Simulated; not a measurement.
## 1T-SbSCl 5 layers, AA: dipole of the cell against applied field, fitted and tested on a withheld row

System: 1T-SbSCl 5 layers, AA, 5 Cl, 5 Sb and 5 S in the cell. Cell as run: a = 3.848, b = 3.848, c = 44.382 Å, angles 90.0, 90.0, 120.0°, 15 atoms. From the study “5-layer 1T-SbSCl (AA) in a perpendicular field”.

Method: plane-wave DFT, LDA, built-in PAW; response to a field along the normal, atoms held. The program's warnings: xc potential rough in thin density. Semilocal functionals give gaps that are too small, and excitons are not included. Spin-orbit coupling is left out, which matters for the bands of elements this heavy.

The table, with one value held back:

| applied field (V/Å) | dipole of the cell (e·Å) |
| --- | --- |
| -0.2 | -0.263 |
| -0.1 | -0.074 |
| 0 | 0.119 |
| 0.1 | 0.310 |
| 0.2 | ? |
| 0.35 | 0.741 |

Fit the rows given and predict the dipole of the cell at applied field = 0.2 V/Å.

**Law.** In a weak field the induced dipole is proportional to the field, so the points should lie on a straight line whose intercept is the permanent dipole. In symbols, p = c0 + c1 F, with dipole of the cell in e·Å.

**Fit.** Least squares on 5 rows: the means are 0.03 for F and 0.1666 for the value; the sums about the means are Sxx = 0.178 and Sxy = 0.32536. So c1 = Sxy/Sxx = 1.82787 and c0 = 0.1666 − c1 × 0.03 = 0.11176.

| applied field (V/Å) | computed | fit | computed − fit |
| --- | --- | --- | --- |
| -0.2 | -0.263 | -0.2538 | -0.0092 |
| -0.1 | -0.074 | -0.0710 | -0.0030 |
| 0 | 0.119 | 0.1118 | 0.0072 |
| 0.1 | 0.310 | 0.2945 | 0.0155 |
| 0.35 | 0.741 | 0.7515 | -0.0105 |

The slope, 1.83 e Å²/V, is the response of the cell; times 14.40 eV Å it is a polarisability volume α of 26.3 Å³. Over the cell's area of 12.83 Å², 4πα/A = 25.8 Å, which in a slab model is d (1 − 1/ε).

**Prediction.** At applied field = 0.2 V/Å the law predicts 0.4773 e·Å. The computed value is 0.485 e·Å, 0.0077 above the prediction (1.6 % of it). The row lies between fitted rows, so this is an interpolation. The miss is smaller than the rms residual of the fit, 0.0099.

Wall times in the study that this comes from, which may hold more runs than are used here (LDA, SbSCl, 15 atoms, k-mesh 12×12×1, cutoff 420 eV), all on 4 threads of Arm Neoverse V1, shared host:

| run | runs | wall time |
| --- | --- | --- |
| SCF, bands and DOS | 2 | 1.9 min each |
| SCF and bands | 4 | 91 s to 1.7 min each |

[Hosts, paths, dates, database ids (printed as entryN), source tags and the programs' standing remarks are cut or masked in the printed files.]

[Maps of the electrostatic potential energy from the program leave out the sawtooth potential of an applied field or a dipole correction, so their vacuum need not be flat; planar profiles and work functions include it.]
